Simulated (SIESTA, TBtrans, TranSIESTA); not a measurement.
# Green-function transport: 3 layers of NaF(001) between Nb(100) leads (relaxed at zero bias, lead layers held), part 2 of 4

A study of how the conductance of 3 layers of NaF(001) between Nb(100) leads (relaxed at zero bias, lead layers held) changes with the level of theory. The current runs along the third cell vector; the first and last atoms are layers of the leads.

SIESTA 5.4.2, TranSIESTA 5.4.2 and TBtrans 5.4.2; PBE, numerical atomic orbitals (DZP), PseudoDojo norm-conserving files converted to PSML; other levels are named step by step (the session's first sound run).

So far. Step 2 (Relaxing the channel): The path lists 15 of the run's 16 geometries; the energy of the last one is missing from the table. From the first geometry to the last the energy changes by -0.287 eV. Step 3 (Bulk run of the lead): SIESTA lists orbital radii in bohr. The longest on the lead's atoms, 7.97 bohr, is 4.22 Å, so two such orbitals overlap up to 8.43 Å; the nearest atoms of layers two apart are 8.63 Å apart.

## (4) Self-consistent junction, 0 V

This step: PBE, numerical atomic orbitals (DZP), PseudoDojo norm-conserving files converted to PSML; open system by non-equilibrium Green functions (TranSIESTA 5.4.2).

System of this step: 3 layers of NaF(001) between Nb(100) leads as built, then relaxed. The cell holds 19 atoms: 13 Nb, 3 F and 3 Na. Cell: a = 3.320 Å, b = 3.320 Å, c = 29.520 Å, α = 90.0°, β = 90.0°, γ = 90.0°. Regions: left electrode layer, 4 atoms (4 Nb); scattering region, 11 atoms (5 Nb, 3 F and 3 Na); right electrode layer, 4 atoms (4 Nb). The structure's axis is c.

Now the junction itself. A periodic cycle gives a start, then the density is found from Green functions with open boundaries, summed on a complex contour that starts below the deepest valence shell.

Input file DEV.fdf:

```
SystemLabel DEV
NumberOfAtoms 19
NumberOfSpecies 3
%block ChemicalSpeciesLabel
  1 41 Nb
  2 9 F
  3 11 Na
%endblock ChemicalSpeciesLabel
LatticeConstant 1.0 Ang
%block LatticeVectors
  3.320000 0.000000 0.000000
  0.000000 3.320000 0.000000
  0.000000 0.000000 29.520000
%endblock LatticeVectors
AtomicCoordinatesFormat Ang
%block AtomicCoordinatesAndAtomicSpecies
  0.000000 0.000000 0.830000 1
  1.660000 1.660000 2.490000 1
  0.000000 0.000000 4.150000 1
  1.660000 1.660000 5.810000 1
  0.000000 -0.000000 7.500204 1
  1.660000 1.660000 8.970407 1
  1.660000 1.660000 11.501320 2
  -0.000000 -0.000000 11.481174 3
  -0.000000 0.000000 13.934065 2
  1.660000 1.660000 13.936360 3
  1.660000 1.660000 16.348348 2
  -0.000000 -0.000000 16.356883 3
  1.660000 1.660000 18.846369 1
  0.000000 0.000000 20.320312 1
  1.660000 1.660000 22.000549 1
  0.000000 0.000000 23.710000 1
  1.660000 1.660000 25.370000 1
  0.000000 0.000000 27.030000 1
  1.660000 1.660000 28.690000 1
%endblock AtomicCoordinatesAndAtomicSpecies
XC.Functional GGA
XC.Authors PBE
PAO.BasisSize DZP
PAO.EnergyShift 0.01 Ry
PAO.SplitNorm 0.15
Mesh.Cutoff 300 Ry
ElectronicTemperature 300 K
Spin non-polarized
MaxSCFIterations 200
SCF.MustConverge true
SCF.DM.Tolerance 0.002
SCF.H.Tolerance 0.03 eV
TS.SCF.DM.Tolerance 0.0001
TS.SCF.H.Tolerance 2.205e-04 Ry
SCF.Mixer.Method Pulay
SCF.Mixer.Weight 0.05
SCF.Mixer.History 10
WriteMullikenPop 1
%block kgrid.MonkhorstPack
  8 0 0 0.0
  0 8 0 0.0
  0 0 2 0.0
%endblock kgrid.MonkhorstPack
%block TS.Elecs
  Left
  Right
%endblock TS.Elecs
%block TS.Elec.Left
  HS ELEC.TSHS
  DM-init bulk
  chemical-potential Left
  semi-inf-direction -A3
  electrode-position 1
  bulk true
  Eta 0.0001 eV
  Out-of-core true
  tbt.Out-of-core false
%endblock TS.Elec.Left
%block TS.Elec.Right
  HS ELEC.TSHS
  DM-init bulk
  chemical-potential Right
  semi-inf-direction +A3
  electrode-position end -1
  bulk true
  Eta 0.0001 eV
  Out-of-core true
  tbt.Out-of-core false
%endblock TS.Elec.Right
%block TS.ChemPots
  Left
  Right
%endblock TS.ChemPots
%block TS.ChemPot.Left
  mu V/2
  contour.eq
    begin
      C-Left
      T-Left
    end
%endblock TS.ChemPot.Left
%block TS.Contour.C-Left
  part circle
  from -80.0 eV + V/2 to -10 kT + V/2
  points 40
  method g-legendre
%endblock TS.Contour.C-Left
%block TS.Contour.T-Left
  part tail
  from prev to inf
  points 10
  method g-fermi
%endblock TS.Contour.T-Left
%block TS.ChemPot.Right
  mu -V/2
  contour.eq
    begin
      C-Right
      T-Right
    end
%endblock TS.ChemPot.Right
%block TS.Contour.C-Right
  part circle
  from -80.0 eV - V/2 to -10 kT - V/2
  points 40
  method g-legendre
%endblock TS.Contour.C-Right
%block TS.Contour.T-Right
  part tail
  from prev to inf
  points 10
  method g-fermi
%endblock TS.Contour.T-Right
TS.Elecs.Neglect.Principal true
TS.Contours.Eq.Pole 2.5 eV
%block TS.Contours.nEq
  neq
%endblock TS.Contours.nEq
%block TS.Contour.nEq.neq
  part line
  from -|V|/2 - 5 kT to |V|/2 + 5 kT
  delta 0.02 eV
  method mid-rule
%endblock TS.Contour.nEq.neq
Diag.ParallelOverK true
SaveElectrostaticPotential true
DM.UseSaveDM true
SolutionMethod transiesta
TS.Voltage 0 eV
TS.SCF.dQ.Converge false
TS.Contours.nEq.Eta 0.005 eV
```

Started as:

```bash
> OMP_NUM_THREADS=1 mpirun -n 4 siesta DEV.fdf > dzp.scf0.out
```

Log:

```text
[set-up: chosen lines alone; mixer, timer, moment and ruler lines and repeats of a warning are left out throughout]
                           *  WELCOME TO SIESTA  *
reinit: Reading from file DEV.fdf
reinit: System Label: DEV
Semicore shell(s) with  8 electrons included in the valence for Nb
Semicore shell(s) with  8 electrons included in the valence for Na
# WARNING: This information might be incomplete!
siesta: System type = bulk
initatomlists: Number of atoms, orbitals, and projectors:     19   313   297
redata: Spin configuration                          = none
redata: Mesh Cutoff                                 =   300.0000 Ry
redata: Max. number of SCF Iter                     =      200
Total number of electrons:   217.000000
siesta: k-grid: Number of k-points = 77
Electrode: Left has very few k-points in the semi-infinite direction, at least 20 is recommended.
ts: Voltage                                         =    0.0000 Volts
ts: Electronic temperature                          =  300.000000 K
ts: Solution method                                 =    BTD
ts:           >> Electrodes <<
ts: >> Left
ts:   Semi-infinite direction for electrode         = negative wrt. E3
ts:   Chemical shift                                =    0.000000 eV
ts:   Electronic temperature                        =  300.000000 K
ts:   Bulk H, S in electrode region                 =    T
ts: >> Right
ts:   Semi-infinite direction for electrode         = positive wrt. E3
ts:   Chemical shift                                =    0.000000 eV
ts:   Electronic temperature                        =  300.000000 K
ts:   Bulk H, S in electrode region                 =    T
ts:            >> Residual contour <<
ts:    Number of poles                              =   16
ts:          >> Equilibrium contour <<
 Left principal cell is perfect!
 Right principal cell is perfect!
Attempting to read DM, EDM from TSDE file... Failed...
Attempting to read DM from file... Failed...
transiesta: Initialization run using siesta
InitMesh: MESH = 36 x 36 x 320 = 414720
InitMesh: Mesh cutoff (required, used) =   300.000   324.765 Ry
[...]
iscf     Eharris(eV)        E_KS(eV)     FreeEng(eV)     dDmax    Ef(eV) dHmax(eV)
   scf:    1   -27624.439291   -27733.084947   -27733.115215  0.522062 -3.005344 63.853478
   scf:    2   -24047.545375   -26621.547527   -26621.586780  0.892672 -4.188772437.832517
   scf:    3   -27742.767287   -27758.614173   -27758.648568  0.813215 -3.178347 15.678273
   scf:    4   -27757.654651   -27759.077933   -27759.112827  0.028310 -3.212088 15.185843
   scf:    5   -27760.341257   -27760.420415   -27760.454789  0.026292 -3.250468 13.414459
   scf:    6   -27769.530954   -27766.951814   -27766.985349  0.231745 -3.667510 10.834672
   scf:    7   -27768.590636   -27769.052598   -27769.082828  0.070369 -3.782049 10.601967
   scf:    8   -27758.904021   -27765.665059   -27765.703291  0.115780 -3.992163 31.592169
   scf:    9   -27767.268728   -27766.494492   -27766.532871  0.007064 -4.004122 29.653350
   scf:   10   -27767.862907   -27767.340096   -27767.382935  0.067828 -4.266398 25.562913
   scf:   11   -27773.066832   -27771.514317   -27771.557609  0.037308 -4.304729  6.922750
   scf:   12   -27771.119796   -27771.652106   -27771.696837  0.020637 -4.356168  4.136626
[... 68 further cycles ...]
ts-scf:   59    19304.699979    19304.703349    19304.703349  0.000031 -4.388782  1.778061
ts-q:         D        E1        C1        E2        C2         dQ
ts-q:     0.047    50.250    -0.089    50.250    -0.081 -0.115E+03
ts-scf:   60    19304.702296    19304.712030    19304.712030  0.000074 -4.388782  2.057521
ts-q:     0.047    50.250    -0.089    50.250    -0.081 -0.115E+03
ts-scf:   61    19304.716724    19304.715098    19304.715098  0.000509 -4.388782  1.554670
ts-q:     0.047    50.250    -0.089    50.250    -0.081 -0.115E+03
ts-scf:   62    19304.715510    19304.714958    19304.714958  0.000051 -4.388782  1.358962
ts-q:     0.047    50.250    -0.089    50.250    -0.081 -0.115E+03
ts-scf:   63    19304.714157    19304.711144    19304.711144  0.000135 -4.388782  0.843116
ts-q:     0.047    50.250    -0.089    50.250    -0.081 -0.115E+03
ts-scf:   64    19304.703272    19304.717285    19304.717285  0.000311 -4.388782  0.533581
ts-q:     0.047    50.250    -0.089    50.250    -0.081 -0.115E+03
ts-scf:   65    19304.717010    19304.717445    19304.717445  0.000014 -4.388782  0.492604
ts-q:     0.047    50.250    -0.089    50.250    -0.081 -0.115E+03
ts-scf:   66    19304.721725    19304.710150    19304.710150  0.000115 -4.388782  0.069170
ts-q:     0.047    50.250    -0.089    50.250    -0.081 -0.115E+03
ts-scf:   67    19304.710180    19304.709936    19304.709936  0.000003 -4.388782  0.067543
ts-q:     0.047    50.250    -0.089    50.250    -0.081 -0.115E+03
ts-scf:   68    19304.710651    19304.705705    19304.705705  0.000080 -4.388782  0.023629
ts-q:     0.047    50.250    -0.089    50.250    -0.081 -0.115E+03
ts-scf:   69    19304.705686    19304.705698    19304.705698  0.000001 -4.388782  0.022316
ts-q:     0.047    50.250    -0.089    50.250    -0.081 -0.115E+03
ts-scf:   70    19304.705161    19304.705862    19304.705862  0.000018 -4.388782  0.002925
SCF Convergence by DM+H criterion
max |DM_out - DM_in|         :     0.0000176567
max |H_out - H_in|      (eV) :     0.0029250203
     Q(TS) - Q(dev)          :  -114.8735586114
SCF cycle converged after 70 iterations
[...]
siesta: E_KS(eV) =            24892.1246
[...]
Max 4470.881587    constrained
[...]
Max 4470.881587    constrained
[...]
transiesta: Charge distribution, target =    217.00000
Total charge                  [Q]  :    102.12644
Device                        [D]  :      0.04650
Left                          [E1] :    50.25029
Left                 / device [C1] :    -0.08899
Right                         [E2] :    50.25029
Right                / device [C2] :    -0.08136
Other                         [O]  :      1.74971
Excess charge                [dQ]  : -1.14874E+02
[...]
siesta: Final energy (eV):
siesta:  Band Struct. =  -49493.975036
siesta:       Kinetic =    3917.058248
siesta:       Hartree = -266988.921217
siesta:         Edftu =       0.000000
siesta:       Eso     =       0.000000
siesta:    Ext. field =       0.000000
siesta:         Exch. =   -3287.098498
siesta:         Corr. =    -228.805046
siesta:     Bulk bias =       0.000000
siesta:   Exch.-corr. =   -3515.903544
siesta:  Ion-electron =  306089.847408
siesta:       Ion-ion =  -14609.956275
siesta:       Ekinion =       0.000000
siesta: D3 dispersion =       0.000000
siesta:         Total =   24892.124621
ts:         E-dN  =       0.000000
ts:     Band Stru =      80.661216
ts:       Kinetic =       0.910903
ts:      Ion-elec =  304418.575994
ts:         Total =   19304.705862
siesta:         Fermi =      -4.388782
siesta: Atomic forces (eV/Ang):
siesta:      1    0.000000    0.000000   26.724681
siesta:      2   -0.000000   -0.000001   98.699840
siesta:      3   -0.000000    0.000000  108.278188
siesta:      4    0.000000    0.000000 -774.659268
siesta:      5   -0.000000    0.000000-4206.675702
siesta:      6    0.000000    0.000000-3213.352669
siesta:      7    0.000000    0.000000-1061.574967
siesta:      8   -0.000000    0.000000-1426.276983
siesta:      9   -0.000000    0.000000 -340.842575
siesta:     10    0.000000   -0.000000 -435.529847
siesta:     11    0.000000    0.000000  398.011707
siesta:     12    0.000000   -0.000000  566.203487
siesta:     13   -0.000000    0.000000 2005.769292
siesta:     14   -0.000000    0.000000 3259.373028
siesta:     15   -0.000000    0.000000 4470.881587
siesta:     16    0.000000    0.000000  776.977563
siesta:     17    0.000000   -0.000000 -117.575203
siesta:     18   -0.000000   -0.000001 -103.901269
siesta:     19    0.000000    0.000000  -32.377036
siesta: ----------------------------------------
siesta:    Tot   -0.000000   -0.000000   -1.846144
[...]
WARNING: BASIS_ENTHALPY and BASIS_HARRIS_ENTHALPY files are deprecated. They will be removed in future releases.
[...]
Mulliken Atomic Populations:
Atom #   charge [q] valence [e]  Species
     1     0.002649   12.997351  Nb
     2    -0.004289   13.004289  Nb
     3     0.037111   12.962889  Nb
     4     0.883879   12.116121  Nb
     5    13.017885   -0.017885  Nb
     6    13.002115   -0.002115  Nb
     7     7.000011   -0.000011  F
     8     9.000118   -0.000118  Na
     9     6.999999    0.000001  F
    10     9.000039   -0.000039  Na
    11     7.000000    0.000000  F
    12     9.000006   -0.000006  Na
    13    13.000383   -0.000383  Nb
    14    13.001290   -0.001290  Nb
    15    13.016827   -0.016827  Nb
    16     0.882782   12.117218  Nb
    17     0.030548   12.969452  Nb
    18    -0.000939   13.000939  Nb
    19     0.003145   12.996855  Nb
--------------------
 Total   114.873559
[...]
Job completed
Job completed
```

The job ended after 8.5 min (4 MPI ranks of Arm Neoverse V2, shared host; peak memory 1.2 GiB).

The run finished; it serves as a test, and its numbers are not taken as the result.

The cycle met its tolerances with 115 electrons missing, so this case is not a sound solution and its transmission is not used. The charge balance is the check that shows it.

## (5) The junction at zero bias, case periodic cell

This step: PBE, numerical atomic orbitals (DZP), PseudoDojo norm-conserving files converted to PSML; periodic run of the junction (SIESTA 5.4.2).

Changed here: periodic cell. A periodic run needs no contour and no self-energies in its cycle; at zero bias it agrees with the open one where the leads screen well.

DEV.fdf: that of step 4 with these lines changed.

```diff
@@ -46,6 +46,4 @@
 SCF.MustConverge true
-SCF.DM.Tolerance 0.002
-SCF.H.Tolerance 0.03 eV
-TS.SCF.DM.Tolerance 0.0001
-TS.SCF.H.Tolerance 2.205e-04 Ry
+SCF.DM.Tolerance 0.0001
+SCF.H.Tolerance 0.001 eV
 SCF.Mixer.Method Pulay
@@ -143,5 +141,3 @@
 DM.UseSaveDM true
-SolutionMethod transiesta
-TS.Voltage 0 eV
-TS.SCF.dQ.Converge false
-TS.Contours.nEq.Eta 0.005 eV
+SolutionMethod diagon
+TS.HS.Save true
```

Started as:

```bash
> OMP_NUM_THREADS=1 mpirun -n 4 siesta DEV.fdf > periodic.scf0.out
```

Log:

```text
[...]
initatomlists: Number of atoms, orbitals, and projectors:     19   313   297
siesta: k-grid: Number of k-points = 77
Attempting to read DM from file... Failed...
InitMesh: MESH = 36 x 36 x 320 = 414720
[...]
iscf     Eharris(eV)        E_KS(eV)     FreeEng(eV)     dDmax    Ef(eV) dHmax(eV)
[...]
scf:   25   -27771.777255   -27771.777256   -27771.821331  0.000101 -3.929954  0.003368
   scf:   26   -27771.777258   -27771.777257   -27771.821331  0.000059 -3.929976  0.001836
   scf:   27   -27771.777256   -27771.777257   -27771.821332  0.000152 -3.930163  0.001184
   scf:   28   -27771.777260   -27771.777258   -27771.821332  0.000042 -3.930166  0.000878
[...]
SCF Convergence by DM+H criterion
max |DM_out - DM_in|         :     0.0000422515
max |H_out - H_in|      (eV) :     0.0008778399
SCF cycle converged after 28 iterations
siesta:         Total =  -27771.777258
siesta:         Fermi =      -3.930166
Job completed
```

Elapsed: 1.8 min, on 4 MPI ranks; peak memory 1.2 GiB.

Counted from each run's Fermi level, the end layer's on-site energies lie 0.011 eV from those of the bulk electrode, a small step on average.

(Part 2 of 4 ends here.)

[Logs are printed without paths, hosts, clocks, repeated set-up lines and the standing remarks that a program may print on its own settings, such as how far it seeks lower states.]

[Hosts, paths, dates, database ids (printed as entryN), source tags and the programs' standing remarks are cut or masked in the printed files.]

[The hand estimate by Mott's formula is printed only where it lies within 25 % of the full integral.]
